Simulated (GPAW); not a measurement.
# W2N(OH)2 MXene monolayer: work function by functional and basis

Aim: the work function of both faces of W2N(OH)2 MXene monolayer, and its spread over functionals and bases.

Program: GPAW 26.7.0. Level of theory: GPAW, PAW setups; layer in a repeated cell with vacuum, relaxation of atoms and in-plane cell, in the first sound run; inputs show where later runs differ. Results are calculated unless marked as measured.

## 1. Set-up

The cell holds 7 atoms: 2 H, 2 O, 2 W and 1 N. Cell: a = 3.054 Å, b = 3.054 Å, c = 22.717 Å, α = 90.0°, β = 90.0°, γ = 120.0°. Vacuum lies along c.

## 2. Relaxation

Forces are removed first; all later runs use this geometry.

run.py reads:

```python
import json
import numpy as np
from ase import Atoms
from ase.filters import FrechetCellFilter
from ase.optimize import BFGS
from gpaw import GPAW, PW

slab = Atoms(
    ['H', 'O', 'W', 'N', 'W', 'O', 'H'],
    positions=[
        [-0.00000, 1.76317, 8.00000],
        [-0.00000, 1.76317, 8.98000],
        [1.52695, 0.88159, 10.15352],
        [0.00000, 0.00000, 11.35851],
        [-0.00000, 1.76317, 12.56350],
        [1.52695, 0.88159, 13.73701],
        [1.52695, 0.88159, 14.71701]],
    cell=[[3.05391, 0.0, 0.0], [-1.52695, 2.64476, 0.0], [0.0, 0.0, 22.717]],
    pbc=[True, True, True])

slab.calc = GPAW(mode=PW(600), xc='PBE', kpts={'size': (12, 12, 1), 'gamma': True},
                 occupations={'name': 'fermi-dirac', 'width': 0.05}, nbands='160%',
                 convergence={'density': 1e-05}, maxiter=200,
                 symmetry={'tolerance': 1e-3}, txt='slab.txt')
result = {}
# The in-plane cell is free; stress needs a cell that repeats along all three vectors
path = []
opt = BFGS(FrechetCellFilter(slab, mask=[1, 1, 0, 0, 0, 1]), maxstep=0.2)
opt.attach(lambda: path.append((slab.get_potential_energy(), slab.positions.tolist(), slab.get_forces().tolist())))
result['relaxed'] = bool(opt.run(fmax=0.02, steps=45))
result['path'] = path
result['cell'] = slab.cell.tolist()
print('in-plane lattice', slab.cell.cellpar().round(4)[[0, 1, 5]])
energy = slab.get_potential_energy()
fermi = slab.calc.get_fermi_level()
v = slab.calc.get_electrostatic_potential().mean((0, 1)) - fermi
n = slab.calc.get_pseudo_density().mean((0, 1))
L = slab.cell[2, 2]
z = np.arange(len(v)) * L / len(v)
low, high = slab.positions[:, 2].min(), slab.positions[:, 2].max()
below, above = np.interp([low - 5.8, high + 5.8], z, v)
slopes = [np.interp(x, z, np.gradient(v, z)) for x in (low - 5.8, high + 5.8)]
eps = np.array([[slab.calc.get_eigenvalues(k, s) for k in range(len(slab.calc.get_ibz_k_points()))]
                for s in range(slab.calc.get_number_of_spins())]) - fermi
top, bottom = eps[eps < 0].max(), eps[eps > 0].min()
dipole = slab.get_dipole_moment()[2]
print(f'energy {energy:.4f} eV, Fermi level {fermi:.4f} eV, dipole {dipole:.5f} e A')
print(f'potential 5.8 A off the faces, from the Fermi level: lower {below:.4f} eV, upper {above:.4f} eV')
print(f'slope of the potential there: lower {slopes[0]:.5f}, upper {slopes[1]:.5f} eV/A')
print(f'nearest levels on the mesh: {top:.4f} and {bottom:.4f} eV')
print('magnetic moment', round(slab.get_magnetic_moment(), 3))
result.update(energy=energy, fermi=fermi, dipole=dipole, below=below, above=above, slopes=slopes, edges=[top, bottom],
              z=z.tolist(), v=v.tolist(), n=n.tolist(), positions=slab.positions.tolist(),
              forces=slab.get_forces(apply_constraint=False).tolist(), moments=slab.get_magnetic_moments().tolist())
json.dump(result, open('result.json', 'w'))
```

Started as:

```bash
$ OMP_NUM_THREADS=1 OPENBLAS_NUM_THREADS=1 python run.py
```

The log of the run:

```text
Step          Energy          fmax
BFGS:    0      -49.718752        1.636792
BFGS:    1      -49.813689        1.296740
BFGS:    2      -50.006975        1.007068
BFGS:    3      -50.119929        1.280375
BFGS:    4      -50.240563        1.848160
BFGS:    5      -50.432716        2.102701
BFGS:    6      -50.713908        1.670602
BFGS:    7      -50.920412        1.804694
BFGS:    8      -51.113505        1.661822
BFGS:    9      -51.270603        1.595243
BFGS:   10      -51.400168        1.466952
BFGS:   11      -51.628099        0.475860
BFGS:   12      -51.609791        0.092895
BFGS:   13      -51.617202        0.026048
BFGS:   14      -51.617154        0.004353
in-plane lattice [  2.7859   2.7859 119.9999]
energy -51.6049 eV, Fermi level 3.1465 eV, dipole 0.00036 e A
potential 5.8 A off the faces, from the Fermi level: lower 2.7543 eV, upper 2.7533 eV
slope of the potential there: lower -0.00143, upper 0.00206 eV/A
nearest levels on the mesh: -0.0168 and 0.0118 eV
magnetic moment 0.0
```

The job ended after 28 min (1 thread of Arm Neoverse V1, shared host; peak memory 0.43 GiB).

Numbers from this step:

| Quantity | Value |
| --- | --- |
| dipole along the normal | 3.59e-4 e·Å |
| levels nearest the Fermi level on the mesh | -0.01681, 0.01181 eV from the Fermi level |

The electrostatic potential energy of an electron (without an applied field's), less the Fermi level, planar mean oscillates, so the rows of the table below give means over windows of 2.02 Å about each position, cut where the curve ends. Its maxima inside the range that stand out by 2 % of the span (Å: eV): 7.7: -1.22, 8.8: -6.97, 10.9: -6.68, 11.9: -6.68, 13.9: -6.98, 15.0: -1.22. Its minima: 7.4: -2.49, 8.4: -13.6, 9.8: -32.3, 11.4: -15.6, 12.9: -32.3, 14.3: -13.6, 15.3: -2.50.

Electrostatic potential energy of an electron (without an applied field's), less the Fermi level, planar mean against z; means over each step:

```csv
z (Å),"electrostatic potential energy of an electron (without an applied field's), less the Fermi level, planar mean (eV)"
1.01,2.75
3.03,2.74
5.05,2.47
7.07,-0.567
9.09,-16.9
11.11,-11.9
13.13,-18.7
15.15,-3.69
17.17,2.19
19.19,2.72
21.21,2.75
```

The pseudo valence density, planar mean oscillates, so the rows of the table below give means over windows of 1.51 Å about each position, cut where the curve ends. Its maxima inside the range that stand out by 2 % of the span (Å: e/Å³): 8.4: 1.12, 9.9: 1.96, 11.4: 0.824, 12.8: 1.96, 14.3: 1.12. Its minima: 9.1: 0.525, 10.8: 0.551, 11.9: 0.551, 13.6: 0.525.

Pseudo valence density, planar mean against z; means over each step:

```csv
z (Å),"pseudo valence density, planar mean (e/Å³)"
2.27,4.8e-5
3.78,4.7e-4
5.29,0.00351
6.80,0.0639
8.31,0.696
9.82,1.20
11.33,0.681
12.84,1.20
14.35,0.710
15.86,0.0748
17.37,0.00383
18.88,5.2e-4
20.39,5.4e-5
```

The relaxation lowered the energy of the cell by 1.90 eV (energies extrapolated to zero smearing; the optimiser's log prints free energies). The largest force left on a free atom is 0.0044 eV/Å.

## 3. Plane waves, PBE

The work function is the vacuum plateau of the electrostatic potential less the Fermi level; a dipole layer lets the two faces have plateaus of their own.

This step: GPAW, PAW setups; slab in vacuum (GPAW 26.7.0).

The cell differs from the one that the last finished run ended in (c 22.717 → 23.901 Å).

run.py reads:

```python
import json
import numpy as np
from ase import Atoms
from gpaw import GPAW, PW

slab = Atoms(
    ['H', 'O', 'W', 'N', 'W', 'O', 'H'],
    positions=[
        [0.00000, 1.60842, 8.00000],
        [0.00000, 1.60842, 8.98694],
        [1.39293, 0.80421, 10.45243],
        [0.00000, 0.00000, 11.95038],
        [0.00000, 1.60842, 13.44832],
        [1.39293, 0.80421, 14.91381],
        [1.39293, 0.80421, 15.90074]],
    cell=[[2.78587, 0.0, 0.0], [-1.39293, 2.41263, 0.0], [0.0, 0.0, 23.9007]],
    pbc=[True, True, False])

slab.calc = GPAW(mode=PW(500), xc='PBE', kpts={'size': (12, 12, 1), 'gamma': True},
                 occupations={'name': 'fermi-dirac', 'width': 0.05}, nbands='160%',
                 convergence={'density': 1e-05}, maxiter=200,
                 poissonsolver={'dipolelayer': 'xy'},
                 symmetry={'tolerance': 1e-3}, txt='slab.txt')
result = {}
energy = slab.get_potential_energy()
fermi = slab.calc.get_fermi_level()
v = slab.calc.get_electrostatic_potential().mean((0, 1)) - fermi
n = slab.calc.get_pseudo_density().mean((0, 1))
L = slab.cell[2, 2]
z = np.arange(len(v)) * L / len(v)
low, high = slab.positions[:, 2].min(), slab.positions[:, 2].max()
below, above = np.interp([low - 5.8, high + 5.8], z, v)
slopes = [np.interp(x, z, np.gradient(v, z)) for x in (low - 5.8, high + 5.8)]
eps = np.array([[slab.calc.get_eigenvalues(k, s) for k in range(len(slab.calc.get_ibz_k_points()))]
                for s in range(slab.calc.get_number_of_spins())]) - fermi
top, bottom = eps[eps < 0].max(), eps[eps > 0].min()
dipole = slab.get_dipole_moment()[2]
print(f'energy {energy:.4f} eV, Fermi level {fermi:.4f} eV, dipole {dipole:.5f} e A')
print(f'potential 5.8 A off the faces, from the Fermi level: lower {below:.4f} eV, upper {above:.4f} eV')
print(f'slope of the potential there: lower {slopes[0]:.5f}, upper {slopes[1]:.5f} eV/A')
print(f'nearest levels on the mesh: {top:.4f} and {bottom:.4f} eV')
print('magnetic moment', round(slab.get_magnetic_moment(), 3))
result.update(energy=energy, fermi=fermi, dipole=dipole, below=below, above=above, slopes=slopes, edges=[top, bottom],
              z=z.tolist(), v=v.tolist(), n=n.tolist(), positions=slab.positions.tolist(),
              forces=slab.get_forces(apply_constraint=False).tolist(), moments=slab.get_magnetic_moments().tolist())
json.dump(result, open('result.json', 'w'))
```

The log of the run:

```text
energy -50.4639 eV, Fermi level 2.8452 eV, dipole 0.00094 e A
potential 5.8 A off the faces, from the Fermi level: lower 2.7875 eV, upper 2.7649 eV
slope of the potential there: lower -0.00283, upper 0.00283 eV/A
nearest levels on the mesh: -0.0183 and 0.0122 eV
magnetic moment 0.0
```

Elapsed: 74 s, on 1 thread; peak memory 0.25 GiB.

Numbers from this step:

```yaml
dipole_along_the_normal: 9.40e-4 e·Å
levels_nearest_the_fermi_level_on_the_mesh: -0.01828, 0.01218 eV from the Fermi level
upper_work_function: 2.765 eV
lower_work_function: 2.788 eV
```

The electrostatic potential energy of an electron (without an applied field's), less the Fermi level, planar mean oscillates, so the rows of the table below give means over windows of 2.01 Å about each position, cut where the curve ends. Its maxima inside the range that stand out by 2 % of the span (Å: eV): 8.3: -1.21, 9.5: -6.94, 11.5: -6.73, 12.4: -6.73, 14.4: -6.96, 15.6: -1.23. Its minima: 8.0: -2.43, 9.0: -13.6, 10.4: -32.2, 12.0: -15.7, 13.5: -32.2, 14.9: -13.6, 15.9: -2.45.

The electrostatic potential energy of an electron (without an applied field's), less the Fermi level, planar mean by z; means over each step:

z (Å), electrostatic potential energy of an electron (without an applied field's), less the Fermi level, planar mean (eV) and a bar from the least value:
```
     1.00        2.8 ##############################
     3.01        2.8 ##############################
     5.02        2.7 ##############################
     7.03        0.8 ###########################
     9.04       -8.3 ##############
    11.05      -18.4 
    13.06      -18.7 
    15.07       -6.7 #################
    17.08        1.3 ############################
    19.09        2.7 ##############################
    21.10        2.8 ##############################
    23.11        2.8 ##############################
```

The pseudo valence density, planar mean oscillates, so the rows of the table below give means over windows of 1.53 Å about each position, cut where the curve ends. Its maxima inside the range that stand out by 2 % of the span (Å: e/Å³): 9.0: 1.12, 10.5: 1.96, 12.0: 0.818, 13.4: 1.96, 14.9: 1.12. Its minima: 9.6: 0.548, 11.3: 0.539, 12.6: 0.539, 14.3: 0.548.

Table of pseudo valence density, planar mean by z; means over each step:

```csv
z (Å),"pseudo valence density, planar mean (e/Å³)"
2.29,2.1e-5
3.82,2.2e-4
5.35,0.00184
6.88,0.0181
8.41,0.514
9.95,1.13
11.47,0.776
13.00,1.13
14.53,0.822
16.06,0.173
17.59,0.00620
19.12,8.6e-4
20.65,9.1e-5
```

Force by atom:

```csv
atom,x (eV/Å),y (eV/Å),z (eV/Å),size
H1,0.0000,0.0000,-0.0912,0.0912
O2,0.0000,0.0000,0.0976,0.0976
W3,0.0000,0.0000,-0.0361,0.0361
N4,0.0000,0.0000,0.0000,0.0000
W5,0.0000,0.0000,0.0361,0.0361
O6,0.0000,0.0000,-0.0976,0.0976
H7,0.0000,0.0000,0.0912,0.0912
```

The potential is flat to 0.003 eV/Å where it is read, so the vacuum is wide enough.

## 4. Self-consistent run: xc = "vdW-DF2"

The same geometry under vdW-DF2, to see how far the functional moves the levels against the vacuum (the van der Waals functionals take revPBE setups).

run.py, as its differences from that of step 3:

```diff
@@ -18,3 +18,3 @@
 
-slab.calc = GPAW(mode=PW(500), xc='PBE', kpts={'size': (12, 12, 1), 'gamma': True},
+slab.calc = GPAW(mode=PW(500), xc='vdW-DF2', kpts={'size': (12, 12, 1), 'gamma': True},
                  occupations={'name': 'fermi-dirac', 'width': 0.05}, nbands='160%',
```

The log of the run:

```text
energy -379.0433 eV, Fermi level 2.3735 eV, dipole 0.00094 e A
potential 5.8 A off the faces, from the Fermi level: lower 3.6355 eV, upper 3.6130 eV
slope of the potential there: lower -0.01933, upper 0.01933 eV/A
nearest levels on the mesh: -0.0484 and 0.0009 eV
magnetic moment 0.0
```

Run time: 88 s. Hardware: 1 thread; peak memory 0.39 GiB.

Numbers from this step:

| Item | Value |
| --- | --- |
| levels nearest the Fermi level on the mesh | -0.04839, 8.70e-4 eV from the Fermi level |
| upper work function | 3.613 eV |
| lower work function | 3.636 eV |

The electrostatic potential energy of an electron (without an applied field's), less the Fermi level, planar mean oscillates, so the rows of the table below give means over windows of 2.01 Å about each position, cut where the curve ends. Its maxima inside the range that stand out by 2 % of the span (Å: eV): 8.3: -0.901, 9.5: -7.05, 11.5: -6.88, 12.4: -6.89, 14.4: -7.07, 15.6: -0.923. Its minima: 8.0: -2.04, 9.0: -13.4, 10.4: -32.5, 12.0: -15.7, 13.5: -32.5, 14.9: -13.4, 15.9: -2.06.

Electrostatic potential energy of an electron (without an applied field's), less the Fermi level, planar mean against z; means over each step:

```csv
z (Å),"electrostatic potential energy of an electron (without an applied field's), less the Fermi level, planar mean (eV)"
1.00,3.65
3.01,3.61
5.02,3.37
7.03,1.37
9.04,-8.27
11.05,-18.6
13.06,-18.9
15.07,-6.52
17.08,1.87
19.09,3.40
21.10,3.59
23.11,3.63
```

The pseudo valence density, planar mean oscillates, so the rows of the table below give means over windows of 1.53 Å about each position, cut where the curve ends. Its maxima inside the range that stand out by 2 % of the span (Å: e/Å³): 9.0: 1.13, 10.5: 1.97, 12.0: 0.828, 13.4: 1.97, 14.9: 1.13. Its minima: 9.6: 0.541, 11.3: 0.533, 12.6: 0.533, 14.3: 0.541.

Table of pseudo valence density, planar mean by z; means over each step:

```csv
z (Å),"pseudo valence density, planar mean (e/Å³)"
2.29,1.0e-4
3.82,4.0e-4
5.35,0.00185
6.88,0.0184
8.41,0.516
9.95,1.12
11.47,0.777
13.00,1.13
14.53,0.821
16.06,0.173
17.59,0.00605
19.12,0.00100
20.65,2.3e-4
22.18,6.5e-5
```

Force by atom:

```csv
atom,x (eV/Å),y (eV/Å),z (eV/Å),size
H1,0.000,0.000,-0.163,0.163
O2,0.000,0.000,-0.789,0.789
W3,0.000,0.000,-0.302,0.302
N4,0.000,0.000,0.000,0.000
W5,0.000,0.000,0.302,0.302
O6,0.000,0.000,0.789,0.789
H7,0.000,0.000,0.163,0.163
```

The upper face's work function is 3.613 eV, against 2.765 eV in the first plane-wave PBE run at this geometry.

## 5. Self-consistent run: xc = "LDA"

The same geometry under LDA, to see how far the functional moves the levels against the vacuum.

run.py, as its differences from that of step 4:

```diff
@@ -18,3 +18,3 @@
 
-slab.calc = GPAW(mode=PW(500), xc='vdW-DF2', kpts={'size': (12, 12, 1), 'gamma': True},
+slab.calc = GPAW(mode=PW(500), xc='LDA', kpts={'size': (12, 12, 1), 'gamma': True},
                  occupations={'name': 'fermi-dirac', 'width': 0.05}, nbands='160%',
```

The log of the run:

```text
energy -56.3820 eV, Fermi level 2.5761 eV, dipole 0.00094 e A
potential 5.8 A off the faces, from the Fermi level: lower 2.9971 eV, upper 2.9745 eV
slope of the potential there: lower -0.00231, upper 0.00231 eV/A
nearest levels on the mesh: -0.0026 and 0.0168 eV
magnetic moment 0.0
```

Elapsed: 72 s, on 1 thread; peak memory 0.25 GiB.

This step gave:

| Quantity | Value |
| --- | --- |
| dipole along the normal | 9.41e-4 e·Å |
| levels nearest the Fermi level on the mesh | -0.002559, 0.01681 eV from the Fermi level |
| upper work function | 2.974 eV |
| lower work function | 2.997 eV |

The upper face's work function is 2.974 eV, against 2.765 eV in the first plane-wave PBE run at this geometry.

## 6. Self-consistent run: xc = "revPBE"

The same geometry under revPBE, to see how far the functional moves the levels against the vacuum.

run.py, as its differences from that of step 5:

```diff
@@ -18,3 +18,3 @@
 
-slab.calc = GPAW(mode=PW(500), xc='LDA', kpts={'size': (12, 12, 1), 'gamma': True},
+slab.calc = GPAW(mode=PW(500), xc='revPBE', kpts={'size': (12, 12, 1), 'gamma': True},
                  occupations={'name': 'fermi-dirac', 'width': 0.05}, nbands='160%',
```

The log of the run:

```text
energy -48.1808 eV, Fermi level 2.9615 eV, dipole 0.00094 e A
potential 5.8 A off the faces, from the Fermi level: lower 2.6731 eV, upper 2.6504 eV
slope of the potential there: lower -0.00347, upper 0.00347 eV/A
nearest levels on the mesh: -0.0182 and 0.0077 eV
magnetic moment 0.0
```

Elapsed: 75 s, on 1 thread; peak memory 0.25 GiB.

Numbers from this step:

- dipole along the normal: 9.40e-4 e·Å
- levels nearest the Fermi level on the mesh: -0.01823, 0.007730 eV from the Fermi level
- upper work function: 2.650 eV
- lower work function: 2.673 eV

The upper face's work function is 2.650 eV, against 2.765 eV in the first plane-wave PBE run at this geometry.

## 7. OptPBE vdW: xc = "optPBE-vdW"

The same geometry under optPBE-vdW, to see how far the functional moves the levels against the vacuum (the van der Waals functionals take revPBE setups).

run.py, as its differences from that of step 6:

```diff
@@ -18,3 +18,3 @@
 
-slab.calc = GPAW(mode=PW(500), xc='revPBE', kpts={'size': (12, 12, 1), 'gamma': True},
+slab.calc = GPAW(mode=PW(500), xc='optPBE-vdW', kpts={'size': (12, 12, 1), 'gamma': True},
                  occupations={'name': 'fermi-dirac', 'width': 0.05}, nbands='160%',
```

The log of the run:

```text
energy -90.6383 eV, Fermi level 2.6816 eV, dipole 0.00094 e A
potential 5.8 A off the faces, from the Fermi level: lower 3.0100 eV, upper 2.9874 eV
slope of the potential there: lower -0.00342, upper 0.00342 eV/A
nearest levels on the mesh: -0.0060 and 0.0046 eV
magnetic moment 0.0
```

The job ended after 86 s (1 thread; peak memory 0.39 GiB).

This step gave:

```
levels nearest the Fermi level on the mesh : -0.005983, 0.004556 eV from the Fermi level
upper work function                        : 2.987 eV
lower work function                        : 3.010 eV
```

The electrostatic potential energy of an electron (without an applied field's), less the Fermi level, planar mean oscillates, so the rows of the table below give means over windows of 2.01 Å about each position, cut where the curve ends. Its maxima inside the range that stand out by 2 % of the span (Å: eV): 8.3: -1.06, 9.5: -6.91, 11.5: -6.70, 12.4: -6.71, 14.4: -6.92, 15.6: -1.09. Its minima: 8.0: -2.26, 9.0: -13.5, 10.4: -32.2, 12.0: -15.6, 13.5: -32.2, 14.9: -13.5, 15.9: -2.29.

Electrostatic potential energy of an electron (without an applied field's), less the Fermi level, planar mean against z; means over each step:

```csv
z (Å),"electrostatic potential energy of an electron (without an applied field's), less the Fermi level, planar mean (eV)"
1.00,3.01
3.01,3.00
5.02,2.88
7.03,1.03
9.04,-8.26
11.05,-18.4
13.06,-18.7
15.07,-6.57
17.08,1.52
19.09,2.89
21.10,2.98
23.11,2.99
```

The upper face's work function is 2.987 eV, against 2.765 eV in the first plane-wave PBE run at this geometry.

(Continued in part 2 of 2.)

[Logs are printed without paths, hosts, clocks, repeated set-up lines and the standing remarks that a program may print on its own settings, such as how far it seeks lower states.]

[Hosts, paths, dates, database ids (printed as entryN), source tags and the programs' standing remarks are cut or masked in the printed files.]
